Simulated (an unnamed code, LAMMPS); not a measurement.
# How settings change the result for rapidly quenched Cu25Fe41Mg18Si16 (at. %) (61 atoms), part 2 of 3

Aim: see how far forces, energy and pressure of rapidly quenched Cu25Fe41Mg18Si16 (at. %) (61 atoms) move when the settings change, and what each change costs. A setting counts as converged where the r.m.s. difference of forces stays under 1 % of the r.m.s. force.

unnamed code; Kohn-Sham DFT, PBE, PAW (set soft_2), plane waves.

The cell: 15 Cu, 25 Fe, 11 Mg and 10 Si. The quench rate of 6 K/ps far exceeds what a furnace or splat quench reaches. The starting topology of bonds comes from the classical model.

So far. Step 3 (Plane-wave single point): The r.m.s. force component of 0.46 eV/Å and the pressure of -2.1 GPa set the scale for the differences below.

## (4) Functional revPBE

This functional strengthens the gradient correction of exchange, which tends to weaken binding against PBE.

This step: Kohn-Sham DFT, revPBE, PAW (set soft_2), plane waves (unnamed code).

The input, input.yaml:

```yaml
crystal:
  lattice:
    - [9.89279, 0.0, 0.0]
    - [0.0, 9.89279, 0.0]
    - [0.0, 0.0, 9.89279]
  atoms:
    [... the 61 atom lines of step 3 ...]
magnetization:
  spin_polarized: true
kpoints:
  mp_grid: { grid: [2, 2, 2] }
hamiltonian:
  xc: revpbe
scf:
  occupations: { method: fermi_dirac, width: 0.1 }
  lower_state_search: "off"
output:
  forces: true
  stress: true
  populations: intrinsic
  dos:
    method: { smearing: { sigma: 0.08 } }
    de: 0.1
    projected: { site_lists: { Cu: [Cu], Fe: [Fe], Mg: [Mg], Si: [Si] } }
  eigenvalues: true
```

Launch:

```sh
$ dft run input.yaml --threads 4 --pin off --max-ram 15872MiB --backend cpu --events-out ev --progress --plain --runs-dir out
```

Numbers of over 12 decimals in the logs are rounded to 6 here.

The program printed:

```text
[...]
Crystal: 61 atoms, lattice volume = 968.181 Å³
Basis set: ecut = 420 eV, 18949 PW (Γ), exchange–correlation on 144×144×144 points (8 copies of the dense FFT grid, shifted against one another)
Bands: 534, of which v1, the nominal top of the filled ones, is band 418 counted from 1 (417 counted from 0)
Symmetry: 1 space group operations
[...]
k-points: 8
[...]
Starting moments: Σ|m| = 55 μB on 25 of 61 sites
[...]
SCF iter   1: F=—  HF=-239214.571154 eV  |F-HF|=—  |Δ(HF+E_count)|=         —  Δρ=4.05e-1 (↑3.33e-1 ↓4.05e-1)  dr2=7.99e3  dr2_m=7.76e1  M=13.405 μB ∫|m|=16.840 μB  β_m=0.30  ethr=3.10e-3  ⟨swp⟩=5.4  Hψ=30925  notcnv=0  defer=200
[...]
SCF iter   3: F=—  HF=-239132.277726 eV  |F-HF|=—  |Δ(HF+E_count)|=    3.36e2  Δρ=1.06e-1 (↑1.01e-1 ↓1.06e-1)  dr2=2.74e2  dr2_m=2.66e0  M=40.394 μB ∫|m|=42.822 μB  β_m=1.00  ethr=3.10e-3  ⟨swp⟩=4.0  Hψ=22873  notcnv=0  defer=690
[...]
SCF iter  17: F=—  HF=-239084.673020 eV  |F-HF|=—  |Δ(HF+E_count)|=   4.79e-3  Δρ=1.93e-3 (↑1.16e-3 ↓1.93e-3)  dr2=6.44e-2  dr2_m=1.16e-2  M=52.236 μB ∫|m|=58.302 μB  β_m=0.30  ethr=5.16e-6  ⟨swp⟩=2.0  Hψ=10539  notcnv=0  defer=890
[...]
SCF iter  19: F=—  HF=-239084.769493 eV  |F-HF|=—  |Δ(HF+E_count)|=   6.00e-2  Δρ=7.19e-3 (↑3.28e-3 ↓7.19e-3)  dr2=1.24e0  dr2_m=5.34e-2  M=52.528 μB ∫|m|=58.665 μB  β_m=0.07  ethr=5.16e-6  ⟨swp⟩=2.0  Hψ=14993  notcnv=0  defer=890  recentre
[...]
SCF iter  55: F=—  HF=-239084.757386 eV  |F-HF|=—  |Δ(HF+E_count)|=   1.29e-8  Δρ=7.18e-6 (↑3.34e-6 ↓7.18e-6)  dr2=1.40e-6  dr2_m=3.84e-8  M=53.396 μB ∫|m|=59.735 μB  β_m=0.20  ethr=5.04e-11  ⟨swp⟩=2.0  Hψ=13957  notcnv=0  defer=886
SCF iter  56: F=-239084.757386 eV  HF=-239084.757386 eV  |F-HF|=6.49e-8  |Δ(HF+E_count)|=   2.05e-8  Δρ=1.77e-6 (↑7.95e-7 ↓1.77e-6)  dr2=8.48e-8  dr2_m=3.55e-9  M=53.396 μB ∫|m|=59.735 μB  ethr=1.20e-11  ⟨swp⟩=10.0  Hψ=39938  notcnv=0
SCF 1 converged in 56 iterations: F = -239084.757386 eV  dr2 = 8.48e-8
[...]
SCF converged after 56 iterations
Magnetization: 53.3961 μB (444.1980 up, 390.8020 down)
Absolute magnetization: 59.7685 μB (∫|ρ↑−ρ↓|, with the PAW one-centre terms)
[...]
Per-site moments (μB) at R_I (Å): [(0.013164, 1.023698), (0.00659326, 1.001798), (0.000549975, 0.972470), (-0.011075, 1.008312), (-0.00244883, 1.030787), [...]
Free energy (F): -239084.757386 eV
[...]
Internal energy: -239083.393165 eV  (E = F + TS)
E sigma→0 (E₀):  -239084.075276 eV
Entropy (-TS):   -1.364221 eV (-22.364 meV/atom)
Fermi energy:    11.147411 eV
[...]
Σ components = -239084.757386   (vs F -239084.757386, Δ=0.00e0)
--- Forces (eV/Å), atoms counted from 1 ---
  atom   1  Cu     0.02442475     0.16244379    -0.08431185
  atom   2  Cu     0.20409415     0.37818138    -0.05733339
  atom   3  Cu     0.21183405    -0.80127996    -0.33159837
  atom   4  Cu    -0.45419211     0.06841988    -0.39747230
[...]
atom  61  Si     0.03910540     1.51566355     0.37117702
  max |Σ_I F_I| component: 7.38e-5 eV/Å
--- Stress (GPa, compression-positive) ---
        0.305880       0.502180       0.567529
        0.502180      -1.619827      -0.361179
        0.567529      -0.361179       2.098785
  P = ⅓ Tr σ = 0.2616 GPa (2.616 kbar)
--- Band table (eV; the first three rows and the last of 16) ---
[...]
--- intrinsic populations: 61 sites ---
  site symbol       q [e]    m [muB]
     0     Cu     18.9102     0.0040
     1     Cu     18.9810     0.0077
     2     Cu     19.1792    -0.0203
[...]
60     Si      4.9074    -0.1129
  spilling = 0.000000 (of n_electrons = 835.000000)
```

Run time: 14 min. Hardware: 4 threads of Intel Xeon Platinum 8375C at 2.90GHz (Ice Lake), shared host; peak memory 11 GiB; 55 min of CPU time.

Forces differ from the reference by 55 meV/Å r.m.s., 12 % of their size; the pressure by +2.4 GPa.

## (5) Dispersion D3(BJ)

Semilocal functionals miss long-range dispersion, so a term for it is added. Such a term doesn't depend on the density, so the levels stay.

This step: Kohn-Sham DFT, PBE+D3(BJ), PAW (set soft_2), plane waves (unnamed code).

Edit input.yaml of step 4 so:

```diff
@@ -12,3 +12,4 @@
 hamiltonian:
-  xc: revpbe
+  xc: pbe
+  dispersion: d3bj
 scf:
@@ -19,5 +20,5 @@
   stress: true
-  populations: intrinsic
+  populations: true
   dos:
-    method: { smearing: { sigma: 0.08 } }
+    method: { smearing: { sigma: 0.15 } }
     de: 0.1
```

The program printed:

```text
[...]
Crystal: 61 atoms, lattice volume = 968.181 Å³
Basis set: ecut = 420 eV, 18949 PW (Γ), exchange–correlation on 144×144×144 points (8 copies of the dense FFT grid, shifted against one another)
Bands: 534, of which v1, the nominal top of the filled ones, is band 418 counted from 1 (417 counted from 0)
Symmetry: 1 space group operations
[...]
k-points: 8
[...]
Starting moments: Σ|m| = 55 μB on 25 of 61 sites
[...]
SCF iter   1: F=—  HF=-239052.781237 eV  |F-HF|=—  |Δ(HF+E_count)|=         —  Δρ=4.07e-1 (↑3.36e-1 ↓4.07e-1)  dr2=8.06e3  dr2_m=7.80e1  M=13.270 μB ∫|m|=16.723 μB  β_m=0.30  ethr=3.10e-3  ⟨swp⟩=5.4  Hψ=30934  notcnv=0  defer=201
[...]
SCF iter   3: F=—  HF=-238968.136780 eV  |F-HF|=—  |Δ(HF+E_count)|=    3.40e2  Δρ=1.06e-1 (↑1.01e-1 ↓1.06e-1)  dr2=2.77e2  dr2_m=2.46e0  M=39.930 μB ∫|m|=42.314 μB  β_m=1.00  ethr=3.10e-3  ⟨swp⟩=4.0  Hψ=22900  notcnv=0  defer=681
[...]
SCF iter  17: F=—  HF=-238919.562870 eV  |F-HF|=—  |Δ(HF+E_count)|=   4.02e-3  Δρ=1.92e-3 (↑1.15e-3 ↓1.92e-3)  dr2=6.41e-2  dr2_m=1.14e-2  M=51.372 μB ∫|m|=57.116 μB  β_m=0.30  ethr=5.39e-6  ⟨swp⟩=2.0  Hψ=10433  notcnv=0  defer=892
[...]
SCF iter  19: F=—  HF=-238919.652279 eV  |F-HF|=—  |Δ(HF+E_count)|=   5.40e-2  Δρ=7.04e-3 (↑3.25e-3 ↓7.04e-3)  dr2=1.21e0  dr2_m=5.08e-2  M=51.654 μB ∫|m|=57.463 μB  β_m=0.07  ethr=5.39e-6  ⟨swp⟩=2.0  Hψ=14986  notcnv=0  defer=892  recentre
[...]
SCF iter  51: F=—  HF=-238919.643462 eV  |F-HF|=—  |Δ(HF+E_count)|=   3.62e-8  Δρ=2.71e-6 (↑9.55e-7 ↓2.71e-6)  dr2=1.50e-7  dr2_m=1.05e-8  M=52.567 μB ∫|m|=58.572 μB  β_m=0.25  ethr=2.21e-11  ⟨swp⟩=2.0  Hψ=10637  notcnv=0  defer=888
SCF iter  52: F=-238919.643462 eV  HF=-238919.643462 eV  |F-HF|=6.12e-8  |Δ(HF+E_count)|=  7.57e-10  Δρ=1.63e-6 (↑1.06e-6 ↓1.63e-6)  dr2=7.55e-8  dr2_m=3.47e-9  M=52.567 μB ∫|m|=58.572 μB  ethr=1.20e-11  ⟨swp⟩=10.0  Hψ=34267  notcnv=0
SCF 1 converged in 52 iterations: F = -238919.643462 eV  dr2 = 7.55e-8
[...]
SCF converged after 52 iterations
Magnetization: 52.5670 μB (443.7835 up, 391.2165 down)
Absolute magnetization: 58.6037 μB (∫|ρ↑−ρ↓|, with the PAW one-centre terms)
[...]
Per-site moments (μB) at R_I (Å): [(0.013030, 1.023698), (0.00659837, 1.001798), (0.000471701, 0.972470), (-0.011171, 1.008312), (-0.00254731, 1.030787), [...]
Free energy (F): -238919.643462 eV
[...]
Internal energy: -238918.247232 eV  (E = F + TS)
E sigma→0 (E₀):  -238918.945347 eV
Entropy (-TS):   -1.396230 eV (-22.889 meV/atom)
Fermi energy:    11.041777 eV
[...]
Σ components = -238919.643462   (vs F -238919.643462, Δ=0.00e0)
--- Forces (eV/Å), atoms counted from 1 ---
  atom   1  Cu     0.06885384     0.16933631    -0.06817954
  atom   2  Cu     0.14976959     0.37189216    -0.07616478
  atom   3  Cu     0.20241571    -0.75710296    -0.31887359
  atom   4  Cu    -0.42399114     0.09152433    -0.32763990
[...]
atom  61  Si     0.09456692     1.35068480     0.39697180
  max |Σ_I F_I| component: 4.11e-5 eV/Å
--- Stress (GPa, compression-positive) ---
       -5.550605       0.463767       0.540727
        0.463767      -7.392857      -0.348150
        0.540727      -0.348150      -4.022396
  P = ⅓ Tr σ = -5.6553 GPa (-56.553 kbar)
--- Band table (eV; the first three rows and the last of 16) ---
[...]
--- Löwdin populations: 61 sites ---
  site symbol       q [e]    m [muB]
     0     Cu     18.8059     0.0082
     1     Cu     18.8643     0.0064
     2     Cu     19.0325    -0.0139
[...]
60     Si      4.7207    -0.1332
  spilling = 0.013442 (of n_electrons = 835.000000)
```

It took 15 min on 4 threads; peak memory 11 GiB.

Forces differ from the reference by 10 meV/Å r.m.s., 2.2 % of their size; the pressure by -3.5 GPa.

## (6) Cutoff 200 eV

The basis is cut, and this run measures the price in accuracy. It goes from 420 to 200 eV.

This step: Kohn-Sham DFT, PBE, PAW (set soft_2), plane waves (unnamed code).

Edit input.yaml of step 5 so:

```diff
@@ -13,3 +13,2 @@
   xc: pbe
-  dispersion: d3bj
 scf:
@@ -22,3 +21,3 @@
   dos:
-    method: { smearing: { sigma: 0.15 } }
+    method: { smearing: { sigma: 0.1 } }
     de: 0.1
@@ -26 +25,3 @@
   eigenvalues: true
+basis:
+  ecutwfc: "200 eV"
```

The program printed:

```text
Warning: basis.ecutwfc = 200 eV is below the records' recommended 420 eV, and the density's cutoff is lower with it unless basis.ecutrho_ratio is high enough to keep the records' density cutoff: compare with a run at a higher cutoff
[...]
Crystal: 61 atoms, lattice volume = 968.181 Å³
Basis set: ecut = 200 eV, 6235 PW (Γ), exchange–correlation on 96×96×96 points (8 copies of the dense FFT grid, shifted against one another)
Bands: 534, of which v1, the nominal top of the filled ones, is band 418 counted from 1 (417 counted from 0)
Symmetry: 1 space group operations
[...]
k-points: 8
[...]
Starting moments: Σ|m| = 55 μB on 25 of 61 sites
[...]
SCF iter   1: F=—  HF=-238463.536483 eV  |F-HF|=—  |Δ(HF+E_count)|=         —  Δρ=3.71e-1 (↑3.48e-1 ↓3.71e-1)  dr2=6.48e3  dr2_m=4.58e1  M=23.395 μB ∫|m|=27.083 μB  β_m=0.30  ethr=3.10e-3  ⟨swp⟩=5.0  Hψ=28803  notcnv=0  defer=462
[...]
SCF iter  46: F=-238240.795492 eV  HF=-238240.795492 eV  |F-HF|=4.90e-8  |Δ(HF+E_count)|=   1.72e-9  Δρ=1.88e-6 (↑7.39e-7 ↓1.88e-6)  dr2=7.31e-8  dr2_m=7.29e-9  M=59.417 μB ∫|m|=65.621 μB  ethr=1.20e-11  ⟨swp⟩=9.6  Hψ=31964  notcnv=0
SCF 1 converged in 46 iterations: F = -238240.795492 eV  dr2 = 7.31e-8
[...]
SCF converged after 46 iterations
Magnetization: 59.4171 μB (447.2085 up, 387.7915 down)
Absolute magnetization: 65.6405 μB (∫|ρ↑−ρ↓|, with the PAW one-centre terms)
[...]
Per-site moments (μB) at R_I (Å): [(0.00345475, 1.023698), (0.00261245, 1.001798), (0.000366195, 0.972470), (-0.000322962, 1.008312), (0.00421125, 1.030787), [...]
Free energy (F): -238240.795492 eV
[...]
Internal energy: -238239.257617 eV  (E = F + TS)
E sigma→0 (E₀):  -238240.026554 eV
Entropy (-TS):   -1.537875 eV (-25.211 meV/atom)
Fermi energy:    10.885533 eV
[...]
--- Forces (eV/Å), atoms counted from 1 ---
  atom   1  Cu     0.17719747     0.02243512     0.01762887
  atom   2  Cu     0.12653436     0.22915616    -0.04025918
  atom   3  Cu    -0.04655851    -0.69233794    -0.18954629
  atom   4  Cu     0.11367605     0.09266929    -0.29085127
  atom   5  Cu     0.11598215    -0.59062554     0.05300830
  atom   6  Cu     0.17003323     0.58927067    -0.12624494
  atom   7  Cu    -0.07903891     0.20674637     0.17630481
  atom   8  Cu    -0.45384815    -0.34536771     0.31456864
  atom   9  Cu    -0.15661679     0.57589940     0.30481158
  atom  10  Cu    -0.00198369    -0.05412170    -0.39712186
  atom  11  Cu     0.03639891     0.26217815    -0.16509037
  atom  12  Cu    -0.33969042     0.04115893    -0.12864684
  atom  13  Cu     0.66666108     0.09327958    -0.29602227
  atom  14  Cu     0.26226878     0.27270423    -0.26040676
[...]
atom  60  Si    -0.77439661     1.44103947    -0.26510850
  atom  61  Si     0.08921326     2.24286968     0.25357034
  max |Σ_I F_I| component: 9.75e-5 eV/Å
--- Stress (GPa, compression-positive) ---
        6.074653       0.149323       0.877040
        0.149324       3.060943       0.022754
        0.877042       0.022756       5.935702
  P = ⅓ Tr σ = 5.0238 GPa (50.238 kbar)
--- Band table (eV; the first three rows and the last of 16) ---
[...]
--- Löwdin populations: 61 sites ---
  site symbol       q [e]    m [muB]
     0     Cu     18.8053     0.0035
     1     Cu     18.8503     0.0014
     2     Cu     19.0298    -0.0081
[...]
60     Si      4.7023    -0.0967
  spilling = 0.012639 (of n_electrons = 835.000000)
```

Wall time 4.7 min (4 threads); peak memory 4.7 GiB; 18 min of CPU time.

The program notes that the cutoff lies under the one recommended for these potentials.

Forces differ from the reference by 621 meV/Å r.m.s., 135 % of their size; the energy by +10787 meV/atom and the pressure by +7.1 GPa. The magnetic state differs (moment 59.4 against 52.6 μB, single sites by up to 0.5 μB), so this needn't be the setting's effect alone.

## (7) Γ point alone

Dropping to Γ tests how far the cell itself samples the zone.

input.yaml, the sections that differ from step 6:

```yaml
kpoints:
  mp_grid: { grid: [1, 1, 1] }
output:
  forces: true
  stress: true
  populations: true
  dos:
    method: { smearing: { sigma: 0.15 } }
    de: 0.1
    projected: { site_lists: { Cu: [Cu], Fe: [Fe], Mg: [Mg], Si: [Si] } }
  eigenvalues: true
# crystal, magnetization, hamiltonian, scf: as in step 6
# basis: removed
```

The program printed:

```text
[...]
Crystal: 61 atoms, lattice volume = 968.181 Å³
Basis set: ecut = 420 eV, 18949 PW (Γ), exchange–correlation on 144×144×144 points (8 copies of the dense FFT grid, shifted against one another)
Bands: 534, of which v1, the nominal top of the filled ones, is band 418 counted from 1 (417 counted from 0)
Symmetry: 1 space group operations
[...]
k-points: 1
[...]
Starting moments: Σ|m| = 55 μB on 25 of 61 sites
[...]
SCF iter   1: F=—  HF=-239031.034541 eV  |F-HF|=—  |Δ(HF+E_count)|=         —  Δρ=4.05e-1 (↑3.38e-1 ↓4.05e-1)  dr2=8.11e3  dr2_m=7.55e1  M=13.967 μB ∫|m|=17.280 μB  β_m=0.30  ethr=3.10e-3  ⟨swp⟩=6.0  Hψ=4027  notcnv=0
[...]
SCF iter  11: F=—  HF=-238895.951692 eV  |F-HF|=—  |Δ(HF+E_count)|=   7.84e-2  Δρ=8.26e-3 (↑7.66e-3 ↓8.26e-3)  dr2=1.29e0  dr2_m=3.06e-1  M=45.580 μB ∫|m|=51.578 μB  β_m=0.30  ethr=2.07e-4  ⟨swp⟩=2.0  Hψ=1679  notcnv=0  defer=103
[...]
spin-set hold released at iteration 11 (site moments contracting): the magnetisation degrees of freedom join the quasi-Newton model from the next iteration; the mixer history was flushed
SCF iter  12: F=—  HF=-238896.257087 eV  |F-HF|=—  |Δ(HF+E_count)|=   3.05e-1  Δρ=1.27e-2 (↑8.76e-3 ↓1.27e-2)  dr2=3.98e0  dr2_m=3.13e-1  M=45.963 μB ∫|m|=52.041 μB  β_m=0.32  ethr=1.55e-4  ⟨swp⟩=2.0  Hψ=1606  notcnv=0  defer=103
[...]
SCF iter  56: F=-238896.471757 eV  HF=-238896.471757 eV  |F-HF|=4.26e-8  |Δ(HF+E_count)|=   3.64e-9  Δρ=1.32e-6 (↑8.84e-7 ↓1.32e-6)  dr2=4.76e-8  dr2_m=2.11e-9  M=48.764 μB ∫|m|=55.671 μB  ethr=1.20e-11  ⟨swp⟩=2.0  Hψ=1888  notcnv=0
SCF 1 converged in 56 iterations: F = -238896.471757 eV  dr2 = 4.76e-8
[...]
SCF converged after 56 iterations
Magnetization: 48.7644 μB (441.8822 up, 393.1178 down)
Absolute magnetization: 55.7220 μB (∫|ρ↑−ρ↓|, with the PAW one-centre terms)
[...]
Per-site moments (μB) at R_I (Å): [(-0.00378844, 1.023698), (-0.00445685, 1.001798), (-0.010905, 0.972470), (-0.011512, 1.008312), (-0.00774545, 1.030787), [...]
Free energy (F): -238896.471757 eV
[...]
Internal energy: -238894.981837 eV  (E = F + TS)
E sigma→0 (E₀):  -238895.726797 eV
Entropy (-TS):   -1.489920 eV (-24.425 meV/atom)
Fermi energy:    11.155028 eV
[...]
--- Forces (eV/Å), atoms counted from 1 ---
  atom   1  Cu    -0.01980832     0.23580022    -0.05927755
  atom   2  Cu     0.15270102     0.44030760    -0.05707554
  atom   3  Cu     0.22391943    -0.76335630    -0.41893504
  atom   4  Cu    -0.39734241     0.04209428    -0.25037810
  atom   5  Cu     0.11235143    -0.13243242     0.16904715
  atom   6  Cu     0.11772782     0.31831305    -0.07553374
  atom   7  Cu    -0.28468235    -0.19313452     0.30646898
  atom   8  Cu    -0.12439505     0.09278448     0.28370456
  atom   9  Cu    -0.14881414    -0.28551547     0.13900707
  atom  10  Cu    -0.16957071     0.42901595    -0.41710953
  atom  11  Cu     0.03897284    -0.05717374     0.10333725
  atom  12  Cu    -0.24154191    -0.05966814    -0.15187087
  atom  13  Cu     0.34189687     0.02546853    -0.25207572
  atom  14  Cu     0.14662054     0.07730119    -0.25309688
[...]
atom  60  Si    -0.05367579     0.66124489    -0.15125322
  atom  61  Si     0.13092064     1.03727080     0.40793344
  max |Σ_I F_I| component: 5.42e-5 eV/Å
--- Stress (GPa, compression-positive) ---
       -2.780755       0.333440       0.558628
        0.333441      -4.112002      -0.261109
        0.558628      -0.261108      -0.959157
  P = ⅓ Tr σ = -2.6173 GPa (-26.173 kbar)
--- Band table (eV) ---
[...]
--- Löwdin populations: 61 sites ---
  site symbol       q [e]    m [muB]
     0     Cu     18.7852     0.0032
     1     Cu     18.8539    -0.0028
     2     Cu     18.9848    -0.0258
[...]
60     Si      4.7029    -0.1782
  spilling = 0.014230 (of n_electrons = 835.000000)
```

It took 2 min on 4 threads; peak memory 2.9 GiB.

Forces differ from the reference by 83 meV/Å r.m.s., 18 % of their size; the energy by +38 meV/atom and the pressure by -0.51 GPa. The magnetic state differs (moment 48.8 against 52.6 μB, single sites by up to 0.3 μB), so this needn't be the setting's effect alone.

## (8) Cost against change

Each row is set against the plane-wave reference (Kohn-Sham DFT, PBE, PAW (set soft_2), plane waves; r.m.s. force component 0.461 eV/Å). Energies are set beside the reference only for runs with its functional, potentials and electron count. The program adds a Pulay correction for the finite basis to its stress, so pressure follows the cutoff otherwise than in a code without one. Times are for 4 threads of Intel Xeon Platinum 8375C at 2.90GHz (Ice Lake), shared host. The reference's time includes ELF and grids, which some other runs skip.

```csv
run,"Δ force, r.m.s. (meV/Å)",share of r.m.s. force (%),Δ energy (meV/atom),Δ pressure (GPa),cycles,time,host memory (GiB),moment (μB)
reference,-,-,-,-,52,13 min,11,52.6
functional revPBE,54.9,11.9,-,2.37,56,14 min,11,53.4
dispersion D3(BJ),10.1,2.19,-,-3.54,52,15 min,11,52.6
cutoff 200 eV †,621,135,10787,7.14,46,4.7 min,4.7,59.4
Γ point alone †,83.2,18.1,38.4,-0.506,56,2 min,2.9,48.8
```

† The run ended on another magnetic state or by a fallback minimiser, so its differences needn't be the setting's alone.

(Continued in part 3 of 3.)

[Logs are printed without paths, hosts, clocks, repeated set-up lines and the standing remarks that a program may print on its own settings, such as how far it seeks lower states.]

[Hosts, paths, dates, database ids (printed as entryN), source tags and the programs' standing remarks are cut or masked in the printed files.]
